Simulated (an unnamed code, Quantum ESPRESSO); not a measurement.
# Tuning the work function of Mo(100), part 4 of 7

Aim: how a monolayer of each of several elements shifts the work function of Mo(100).

Quantum ESPRESSO 7.5; plane-wave DFT, PBE, GBRV ultrasoft pseudopotentials; geometry by the unnamed code with PAW datasets.

So far. Step 5 (Geometry from the unnamed code, Cu overlayer): The relaxation lowers the energy by 40 meV an atom. Held were the atoms numbered 1, 2 and 3; the forces quoted are those on the free ones. Step 6 (SCF with pw.x, Cu overlayer): More iterations help only where the error still falls; otherwise the mixing, the start or the set-up has to change.

## (7) Geometry from the unnamed code, Au overlayer

Level of this step: plane-wave DFT, PBE, unnamed-code PAW (unnamed code).

System of this step: Mo(100), 5 layers, one monolayer of Au on hollow sites. The cell holds 6 atoms: 5 Mo and 1 Au. Cell: a = 3.150 Å, b = 3.150 Å, c = 25.300 Å, α = 90.0°, β = 90.0°, γ = 90.0°. It derives from Mo. Vacuum lies along c.

input.yaml reads:

```yaml
crystal:
  lattice:
    - [3.15, 0.0, 0.0]
    - [0.0, 3.15, 0.0]
    - [0.0, 0.0, 25.3]
  atoms:
    - { symbol: Mo, position: [0.0, 0.0, 0.3280632411] }
    - { symbol: Mo, position: [0.5, 0.5, 0.3903162055] }
    - { symbol: Mo, position: [0.0, 0.0, 0.45256917] }
    - { symbol: Mo, position: [0.5, 0.5, 0.5148221344] }
    - { symbol: Mo, position: [0.0, 0.0, 0.5770750988] }
    - { symbol: Au, position: [0.5, 0.5, 0.6504775116] }
kpoints:
  mp_grid: { grid: [8, 8, 1] }
hamiltonian:
  xc: pbe
scf:
  occupations: { method: fermi_dirac, width: 0.1 }
  convergence: { dr2_threshold: 1.0e-08 }
efield:
  axis: 3
  dipole_correction: true
  ramp_position: 0.97
  ramp_width: 0.04
relax:
  f_tol: 0.01
  constraints: [{ sites: [0, 1, 2] }]
output:
  write_potential: true
  write_density: true
  volumetric_format: npy
```

Launch:

```bash
$ dft run input.yaml --threads 4 --pin off --max-ram 8192MiB --backend cpu --events-out ev --progress --plain --runs-dir out
```

Numbers of over 12 decimals in the logs are rounded to 6 here.

What it wrote:

```text
[...]
Crystal: 6 atoms, lattice volume = 251.039 Å³
Basis set: ecut = 420 eV, 4957 PW (Γ), exchange–correlation on 48×48×360 points (8 copies of the dense FFT grid, shifted against one another)
Bands: 54, of which v1, the nominal top of the filled ones, is band 45 counted from 1 (44 counted from 0)
Symmetry: 8 space group operations
[...]
atoms:
    - { symbol: Mo, position: [0.0, 0.0, 0.3280632411] }
    - { symbol: Mo, position: [0.500000, 0.500000, 0.3903162055] }
    - { symbol: Mo, position: [0.0, 0.0, 0.452569] }
    - { symbol: Mo, position: [0.500000, 0.500000, 0.514520] }
    - { symbol: Mo, position: [-3.951140266093568e-18, 0, 0.574543] }
    - { symbol: Au, position: [0.500000, 0.500000, 0.645739] }
[key lines of the parts left out:]
SCF converged after 7 iterations
Free energy (F): -37926.206235 eV
Fermi energy:    5.262272 eV
Dipole field:    D = -0.035533 V/Å  (p = -0.049296 e·Å, saw-weighted, corrected)
Work function:   Φ+ = 4.8885 eV   Φ− = 3.9895 eV
```

It took 16 s on 4 threads of Arm Neoverse V2, shared host; peak memory 0.68 GiB; 61 s of CPU time.

Relaxation path:

```csv
step,energy less that of the first step (eV),largest force component (eV/Å)
1,0.0000,0.2800
2,-0.0090,0.3486
3,-0.0228,0.0113
4,-0.0228,0.0008
```

Forces are held to the 8 operations that the run works with; a distortion that breaks them can't arise in this run.

The atoms that moved most (Å):

```
atom     dx     dy      dz  length
 Au6  0.000  0.000  -0.120   0.120
 Mo5  0.000  0.000  -0.064   0.064
 Mo4  0.000  0.000  -0.008   0.008
```

The relaxation lowers the energy by 4 meV an atom. Held were the atoms numbered 1, 2 and 3; the forces quoted are those on the free ones.

This step gave:

| Quantity | Value |
| --- | --- |
| free energy | -37926.2062 eV |
| energy at zero smearing | -37926.1081 eV |
| smearing term TS | 0.1962 eV |
| Fermi energy | 5.262 eV |
| work function of the upper face | 4.888 eV |
| work function of the lower face | 3.990 eV |
| dipole along the normal | -0.04930 e·Å |

## (8) SCF with pw.x, Au overlayer

Level of this step: plane-wave DFT, PBE, GBRV ultrasoft pseudopotentials (Quantum ESPRESSO 7.5).

Au.esm.in reads:

```
&control
  prefix = 'Au.esm'
  outdir = './out'
  pseudo_dir = './pseudo'
  calculation = 'scf'
  tprnfor = .true.
/
&system
  ibrav = 0
  nat = 6
  ntyp = 2
  ecutwfc = 40
  ecutrho = 200
  occupations = 'smearing'
  smearing = 'mv'
  degauss = 0.02
  assume_isolated = 'esm'
  esm_bc = 'bc1'
/
&electrons
  conv_thr = 1e-07
  mixing_beta = 0.4
  electron_maxstep = 120
  mixing_mode = 'local-TF'
/
ATOMIC_SPECIES
  Mo  95.9500  mo_pbe_v1.uspp.F.UPF
  Au  196.9666  au_pbe_v1.uspp.F.UPF
CELL_PARAMETERS angstrom
  3.15000000000000 0.00000000000000 0.00000000000000
  0.00000000000000 3.15000000000000 0.00000000000000
  0.00000000000000 0.00000000000000 25.30000000000000
ATOMIC_POSITIONS crystal
  Mo  0.000000000000 0.000000000000 -0.158838086638
  Mo  0.500000000000 0.500000000000 -0.096585122238
  Mo  0.000000000000 0.000000000000 -0.034332157738
  Mo  0.500000000000 0.500000000000 0.027618713081
  Mo  -0.000000000000 0.000000000000 0.087641768145
  Au  0.500000000000 0.500000000000 0.158838086638
K_POINTS automatic
  8 8 1 0 0 0
```

Launch:

```bash
$ OMP_NUM_THREADS=1 mpirun -n 4 pw.x -nk 4 -in Au.esm.in > Au.esm.out
```

What it wrote:

```text
[banner, memory and clock lines left out]
Program PWSCF v.7.5 starts

          URL

     Message from routine setup:
     using ibrav=0 with symmetry is DISCOURAGED, use correct ibrav instead

     G-vector sticks info

     bravais-lattice index     =            0
     lattice parameter (alat)  =       5.9526  a.u.
     unit-cell volume          =    1694.0968 (a.u.)^3
     number of atoms/cell      =            6
     number of atomic types    =            2
     number of electrons       =        81.00
     number of Kohn-Sham states=           49
     kinetic-energy cutoff     =      40.0000  Ry
     charge density cutoff     =     200.0000  Ry
     scf convergence threshold =      1.0E-07
     mixing beta               =       0.4000
     number of iterations used =            8  local-TF  mixing
     Exchange-correlation= SLA  PW   PBE  PBE
                           (   1   4   3   4   0   0   0)

     Effective Screening Medium Method
     Boundary Conditions: Vacuum-Slab-Vacuum
     total charge in unit cell        =   0.0000
     grid points for fit at edges     =        4

     celldm(1)=   5.952637  celldm(2)=   0.000000  celldm(3)=   0.000000
     celldm(4)=   0.000000  celldm(5)=   0.000000  celldm(6)=   0.000000

     crystal axes: (cart. coord. in units of alat)
               a(1) = (   1.000000   0.000000   0.000000 )
               a(2) = (   0.000000   1.000000   0.000000 )
               a(3) = (   0.000000   0.000000   8.031746 )

     reciprocal axes: (cart. coord. in units 2 pi/alat)
               b(1) = (  1.000000  0.000000  0.000000 )
               b(2) = (  0.000000  1.000000  0.000000 )
               b(3) = (  0.000000  0.000000  0.124506 )

     PseudoPot. # 1 for Mo read from file:
     ./pseudo/mo_pbe_v1.uspp.F.UPF
     Pseudo is Ultrasoft + core correction, Zval = 14.0
     Generated by new atomic code, or converted to UPF format
     Using radial grid of  889 points,  6 beta functions with:
                l(1) =   0
                l(2) =   0
                l(3) =   1
                l(4) =   1
                l(5) =   2
                l(6) =   2
     Q(r) pseudized with  6 coefficients,  rinner =    1.000   1.000   1.000
                                                       1.000   1.000

     PseudoPot. # 2 for Au read from file:
     ./pseudo/au_pbe_v1.uspp.F.UPF
     Pseudo is Ultrasoft + core correction, Zval = 11.0
     Generated by new atomic code, or converted to UPF format
     Using radial grid of  985 points,  7 beta functions with:
                l(1) =   0
                l(2) =   0
                l(3) =   1
                l(4) =   1
                l(5) =   2
                l(6) =   2
                l(7) =   3
     Q(r) pseudized with  6 coefficients,  rinner =    1.900   1.900   1.900
                                                       1.900   1.900   1.900
                                                       1.900

     atomic species   valence    mass     pseudopotential
     Mo               14.00    95.95000     Mo( 1.00)
     Au               11.00   196.96660     Au( 1.00)

      8 Sym. Ops. (no inversion) found

   Cartesian axes

     site n.     atom                  positions (alat units)
         1        Mo     tau(   1) = (   0.0000000   0.0000000  -1.2757472  )
         2        Mo     tau(   2) = (   0.5000000   0.5000000  -0.7757472  )
         3        Mo     tau(   3) = (   0.0000000   0.0000000  -0.2757472  )
         4        Mo     tau(   4) = (   0.5000000   0.5000000   0.2218265  )
         5        Mo     tau(   5) = (   0.0000000   0.0000000   0.7039164  )
         6        Au     tau(   6) = (   0.5000000   0.5000000   1.2757472  )

     number of k points=    15  Marzari-Vanderbilt smearing, width (Ry)=  0.0200
                       cart. coord. in units 2pi/alat
        k(    1) = (   0.0000000   0.0000000   0.0000000), wk =   0.0312500
        k(    2) = (   0.0000000   0.1250000   0.0000000), wk =   0.1250000
        k(    3) = (   0.0000000   0.2500000   0.0000000), wk =   0.1250000
        k(    4) = (   0.0000000   0.3750000   0.0000000), wk =   0.1250000
        k(    5) = (   0.0000000  -0.5000000   0.0000000), wk =   0.0625000
        k(    6) = (   0.1250000   0.1250000   0.0000000), wk =   0.1250000
        k(    7) = (   0.1250000   0.2500000   0.0000000), wk =   0.2500000
        k(    8) = (   0.1250000   0.3750000   0.0000000), wk =   0.2500000
        k(    9) = (   0.1250000  -0.5000000   0.0000000), wk =   0.1250000
        k(   10) = (   0.2500000   0.2500000   0.0000000), wk =   0.1250000
        k(   11) = (   0.2500000   0.3750000   0.0000000), wk =   0.2500000
        k(   12) = (   0.2500000  -0.5000000   0.0000000), wk =   0.1250000
        k(   13) = (   0.3750000   0.3750000   0.0000000), wk =   0.1250000
        k(   14) = (   0.3750000  -0.5000000   0.0000000), wk =   0.1250000
        k(   15) = (  -0.5000000  -0.5000000   0.0000000), wk =   0.0312500

     Dense  grid:    80871 G-vectors     FFT dimensions: (  27,  27, 216)

     Smooth grid:    57637 G-vectors     FFT dimensions: (  24,  24, 200)

     Check: negative core charge=   -0.000004

     Initial potential from superposition of free atoms

     starting charge      80.9946, renormalised to      81.0000

     negative rho (up, down):  4.959E-03 0.000E+00
     Starting wfcs are   74 randomized atomic wfcs

     Self-consistent Calculation

     iteration #  1     ecut=    40.00 Ry     beta= 0.40
     Davidson diagonalization with overlap
     ethr =  1.00E-02,  avg # of iterations =  1.1

     negative rho (up, down):  1.916E-03 0.000E+00

     total energy              =    -810.29534066 Ry
     estimated scf accuracy    <      36.02412066 Ry

     iteration #  2     ecut=    40.00 Ry     beta= 0.40
     Davidson diagonalization with overlap
     ethr =  1.00E-02,  avg # of iterations =  1.0

     negative rho (up, down):  9.184E-04 0.000E+00

     total energy              =    -811.25008504 Ry
     estimated scf accuracy    <       1.68190731 Ry

     iteration #  3     ecut=    40.00 Ry     beta= 0.40
     Davidson diagonalization with overlap
     ethr =  2.08E-03,  avg # of iterations =  4.1

     negative rho (up, down):  3.104E-04 0.000E+00

     total energy              =    -811.27640644 Ry
     estimated scf accuracy    <       0.90900893 Ry

     iteration #  4     ecut=    40.00 Ry     beta= 0.40
     Davidson diagonalization with overlap
     ethr =  1.12E-03,  avg # of iterations =  5.5

     negative rho (up, down):  3.921E-05 0.000E+00

[...]
k = 0.0000 0.3750 0.0000 (  7202 PWs)   bands (ev):

   -65.6529 -65.5152 -65.4247 -65.3766 -65.2659 -40.2730 -40.2583 -39.9452
   -39.8608 -39.6775 -39.6200 -39.5281 -39.4957 -39.3941 -39.2812 -39.2233
   -39.1646 -39.1406 -39.0523 -39.0125  -9.9430  -9.6797  -9.3236  -9.1974
    -8.6546  -8.5874  -8.2707  -8.1230  -7.8118  -7.6659  -7.3298  -7.1973
    -7.1240  -6.6409  -5.9755  -5.8003  -5.7700  -5.6119  -5.0335  -4.7582
    -4.3946  -4.1410  -4.0036  -3.9318  -3.5611  -3.2705  -3.1784  -2.6874
    -2.1093

          k = 0.0000-0.5000 0.0000 (  7168 PWs)   bands (ev):

   -65.6320 -65.4951 -65.4206 -65.3986 -65.2747 -40.3162 -40.2989 -39.9729
   -39.9044 -39.6428 -39.6014 -39.5167 -39.4268 -39.3983 -39.3774 -39.2280
   -39.1717 -39.1364 -39.0728 -39.0083  -9.9002  -9.7418  -9.2855  -9.1310
    -8.4651  -8.3992  -8.3795  -8.1718  -7.6337  -7.3774  -7.2556  -7.2291
    -6.6624  -6.5734  -6.1383  -5.8643  -5.7194  -5.6560  -4.9552  -4.5702
    -4.4000  -4.1304  -3.8548  -3.4955  -3.4083  -2.9899  -2.9796  -2.2894
    -2.1171

          k = 0.1250 0.1250 0.0000 (  7219 PWs)   bands (ev):

   -65.7228 -65.5631 -65.4459 -65.3209 -65.2372 -40.0442 -40.0147 -39.9845
   -39.7941 -39.7082 -39.6961 -39.5858 -39.4653 -39.4449 -39.2183 -39.1693
   -39.1159 -39.1129 -39.0093 -38.9981 -10.9658 -10.0867  -9.4917  -9.4253
    -8.9741  -8.8816  -8.6408  -8.1360  -8.1338  -8.0210  -7.7842  -7.7002
    -6.9409  -6.4403  -6.3350  -6.2359  -5.9295  -5.3470  -5.1536  -5.0656
    -4.8121  -4.4764  -3.9150  -3.8071  -3.8047  -3.2914  -2.9443  -2.7649
    -2.6395

          k = 0.1250 0.2500 0.0000 (  7224 PWs)   bands (ev):

   -65.6874 -65.5398 -65.4343 -65.3438 -65.2499 -40.1416 -40.1242 -39.9691
   -39.8107 -39.7536 -39.6895 -39.5811 -39.4849 -39.4275 -39.2469 -39.1965
   -39.1447 -39.1030 -39.0276 -39.0241 -10.2444  -9.5532  -9.3018  -8.9430
    -8.7591  -8.6121  -8.3315  -8.2048  -8.0827  -8.0335  -7.8452  -7.3006
    -6.9491  -6.8086  -6.6124  -6.2500  -6.1575  -5.5269  -5.3475  -4.9976
    -4.6963  -4.3251  -4.0416  -3.6086  -3.3941  -3.2094  -3.1331  -2.7170
    -2.4937

          k = 0.1250 0.3750 0.0000 (  7221 PWs)   bands (ev):

   -65.6473 -65.5102 -65.4212 -65.3768 -65.2647 -40.2399 -40.2275 -39.9994
   -39.8781 -39.7453 -39.6259 -39.5819 -39.5038 -39.3901 -39.2909 -39.2304
   -39.1413 -39.1332 -39.0577 -39.0374  -9.6862  -9.4675  -9.0834  -8.9169
    -8.6675  -8.5199  -8.3306  -8.2099  -7.6909  -7.6205  -7.4983  -7.2752
    -7.1512  -6.7130  -6.3889  -6.1648  -5.7999  -5.3683  -5.2254  -4.7272
    -4.5504  -4.2956  -3.9763  -3.8109  -3.1673  -3.1009  -3.0121  -2.6069
    -2.2195

          k = 0.1250-0.5000 0.0000 (  7224 PWs)   bands (ev):

   -65.6289 -65.4921 -65.4175 -65.3955 -65.2718 -40.2798 -40.2655 -40.0193
   -39.9276 -39.7348 -39.6252 -39.5072 -39.4855 -39.4240 -39.2954 -39.2643
   -39.1590 -39.1333 -39.0622 -39.0464  -9.6130  -9.5491  -8.9841  -8.9236
    -8.6318  -8.6067  -8.2076  -8.1759  -7.6955  -7.5851  -7.3681  -7.2527
    -6.8449  -6.6160  -6.4716  -5.6418  -5.5809  -5.3326  -5.0234  -4.5587
    -4.4422  -4.2768  -4.1197  -3.5522  -3.1529  -2.9958  -2.8717  -2.2470
    -2.2192

          k = 0.2500 0.2500 0.0000 (  7234 PWs)   bands (ev):

   -65.6615 -65.5209 -65.4237 -65.3582 -65.2553 -40.1297 -40.1039 -40.0684
   -39.8506 -39.8140 -39.7640 -39.5839 -39.5261 -39.4224 -39.2760 -39.1731
   -39.1521 -39.1484 -39.0616 -39.0182  -9.7132  -8.9506  -8.9358  -8.8618
    -8.5481  -8.3526  -8.2080  -7.9773  -7.9408  -7.7129  -7.6922  -7.4229
    -7.1801  -6.9663  -6.9646  -6.6414  -6.3589  -6.1345  -5.2977  -4.7517
    -4.5947  -4.4136  -4.0993  -3.4274  -3.0487  -2.7859  -2.7557  -2.4739
    -2.3479

          k = 0.2500 0.3750 0.0000 (  7271 PWs)   bands (ev):

   -65.6336 -65.4976 -65.4130 -65.3780 -65.2617 -40.2065 -40.1466 -40.0960
   -39.9518 -39.8171 -39.7020 -39.6175 -39.5397 -39.4124 -39.3037 -39.2182
   -39.1791 -39.1331 -39.0878 -39.0431  -9.3751  -9.0348  -8.9778  -8.9416
    -8.5360  -8.2477  -8.1222  -8.0550  -7.8787  -7.6346  -7.3075  -7.0957
    -7.0578  -6.8883  -6.5525  -6.4130  -6.1823  -5.8640  -5.0718  -4.7740
    -4.3789  -4.1691  -3.7457  -3.2666  -3.1902  -2.7191  -2.6151  -2.2888
    -2.1562

          k = 0.2500-0.5000 0.0000 (  7292 PWs)   bands (ev):

   -65.6214 -65.4849 -65.4100 -65.3880 -65.2648 -40.2189 -40.1949 -40.1301
   -39.9935 -39.8063 -39.6369 -39.5994 -39.5072 -39.4725 -39.3713 -39.2063
   -39.1656 -39.1254 -39.1084 -39.0664  -9.3076  -9.0827  -9.0701  -9.0209
    -8.5802  -8.3305  -8.1469  -8.0898  -7.9655  -7.7684  -7.2325  -7.1518
    -6.8800  -6.7705  -5.9929  -5.9353  -5.8938  -5.2579  -5.0543  -4.6796
    -4.4856  -3.7903  -3.7219  -3.1857  -3.0440  -2.7692  -2.6868  -2.1555
    -2.0846

          k = 0.3750 0.3750 0.0000 (  7296 PWs)   bands (ev):

   -65.6197 -65.4839 -65.4052 -65.3797 -65.2589 -40.2720 -40.2021 -40.0658
   -39.9302 -39.8802 -39.7095 -39.6063 -39.5825 -39.4231 -39.3829 -39.2929
   -39.1923 -39.1499 -39.0949 -39.0363  -9.4828  -9.3002  -9.0774  -9.0117
    -8.6980  -8.4271  -7.9107  -7.5990  -7.5516  -7.4205  -7.3287  -7.2529
    -6.8287  -6.6379  -6.5334  -6.2423  -5.9752  -5.8555  -4.7284  -3.8858
    -3.8163  -3.6113  -3.4554  -3.0269  -2.8329  -2.4451  -2.3062  -2.2606
    -2.1268

          k = 0.3750-0.5000 0.0000 (  7300 PWs)   bands (ev):

   -65.6139 -65.4777 -65.4024 -65.3805 -65.2579 -40.2851 -40.2802 -40.0455
   -39.9711 -39.7830 -39.7192 -39.6175 -39.5556 -39.4498 -39.4153 -39.3786
   -39.1755 -39.1747 -39.0706 -39.0495  -9.5694  -9.4400  -9.1515  -9.0286
    -8.8331  -8.5233  -7.8949  -7.7316  -7.4934  -7.4293  -7.3963  -7.2003
    -6.7609  -6.6366  -6.2891  -6.1336  -5.5444  -5.4097  -3.9908  -3.8273
    -3.5833  -3.0654  -3.0108  -2.9319  -2.6661  -2.4716  -2.2451  -2.0924
    -1.9690

          k =-0.5000-0.5000 0.0000 (  7272 PWs)   bands (ev):

   -65.6108 -65.4747 -65.3993 -65.3773 -65.2549 -40.3301 -40.3301 -39.9779
   -39.9779 -39.7639 -39.6393 -39.6393 -39.5709 -39.5557 -39.4166 -39.4155
   -39.2092 -39.2092 -39.0433 -39.0433  -9.7217  -9.5918  -9.1097  -9.1097
    -9.0207  -8.5985  -7.7684  -7.7684  -7.7563  -7.2977  -7.2977  -7.0143
    -6.7158  -6.4544  -6.4544  -6.3454  -5.0762  -5.0762  -3.1140  -3.1139
    -2.9527  -2.8242  -2.5616  -2.3713  -2.2014  -2.1077  -2.0314  -1.9776
    -1.9648

     the Fermi energy is    -4.4576 ev

!    total energy              =    -811.43825361 Ry
     estimated scf accuracy    <       0.00000007 Ry
     smearing contrib. (-TS)   =      -0.00068655 Ry
     internal energy E=F+TS    =    -811.43756707 Ry

     The total energy is F=E-TS. E is the sum of the following terms:
     one-electron contribution =   13514.40589066 Ry
     hartree contribution      =   -6773.82123355 Ry
     xc contribution           =    -158.67113030 Ry
     ewald contribution        =   -7393.35109388 Ry

     convergence has been achieved in  31 iterations

     negative rho (up, down):  4.914E-03 0.000E+00

     Forces acting on atoms (cartesian axes, Ry/au):

     atom    1 type  1   force =     0.00000000    0.00000000    0.05279624
     atom    2 type  1   force =     0.00000000    0.00000000   -0.04876329
     atom    3 type  1   force =     0.00000000    0.00000000   -0.00289451
     atom    4 type  1   force =     0.00000000    0.00000000   -0.00028874
     atom    5 type  1   force =     0.00000000    0.00000000   -0.00059772
     atom    6 type  2   force =     0.00000000    0.00000000   -0.00033926

     Total force =     0.071932     Total SCF correction =     0.001618

     XML data file, charge density, pseudopotentials, collected wavefunctions

Note: The following floating-point exceptions are signalling: IEEE_DIVIDE_BY_ZERO IEEE_UNDERFLOW_FLAG
Note: The following floating-point exceptions are signalling: IEEE_DIVIDE_BY_ZERO IEEE_UNDERFLOW_FLAG
Note: The following floating-point exceptions are signalling: IEEE_DIVIDE_BY_ZERO IEEE_UNDERFLOW_FLAG
Note: The following floating-point exceptions are signalling: IEEE_DIVIDE_BY_ZERO IEEE_UNDERFLOW_FLAG
```

Hardware: 4 MPI ranks.

Read from the output:

* free energy: -11040.1799 eV
* Fermi energy: -4.458 eV
* vacuum line at the lower end of the cell, over the Fermi level: 3.997 eV
* vacuum line at the upper end of the cell, over the Fermi level: 4.918 eV

The potential energy, planar mean oscillates, so the rows of the table below give means over windows of 1.53 Å about each position, cut where the curve ends. Its maxima inside the range that stand out by 2 % of the span (Å: eV): -3.3: -8.09, -1.6: -8.49, -0.1: -8.70, 1.4: -9.48. Its minima: -4.0: -23.5, -2.5: -24.0, -0.8: -24.0, 0.7: -24.1, 2.2: -24.0.

Electrostatic potential energy of an electron; zero at the Fermi level. The potential energy, planar mean by z; means over each step:

```
 z (Å)  potential energy, planar mean (eV)
-11.88                                4.00
-10.36                                4.00
 -8.83                                4.00
 -7.30                                3.95
 -5.77                                2.74
 -4.24                               -14.1
 -2.71                               -16.1
 -1.18                               -16.4
  0.35                               -16.4
  1.88                               -16.6
  3.41                               -3.55
  4.94                                1.54
  6.47                                4.80
  8.00                                4.92
  9.53                                4.92
 11.06                                4.92
```

The covered face stands at 4.92 eV against 3.91 eV when clean.

Inside the slab this potential holds the local part of the pseudopotentials, which can be repulsive at the nuclei; only its value in the vacuum has a meaning of its own.

(Part 4 of 7 ends here.)

[Logs are printed without paths, hosts, clocks, repeated set-up lines and the standing remarks that a program may print on its own settings, such as how far it seeks lower states.]

[Hosts, paths, dates, database ids (printed as entryN), source tags and the programs' standing remarks are cut or masked in the printed files.]

[Maps of the electrostatic potential energy from the unnamed code leave out the sawtooth potential of an applied field or a dipole correction, so their vacuum need not be flat; planar profiles and work functions include it.]
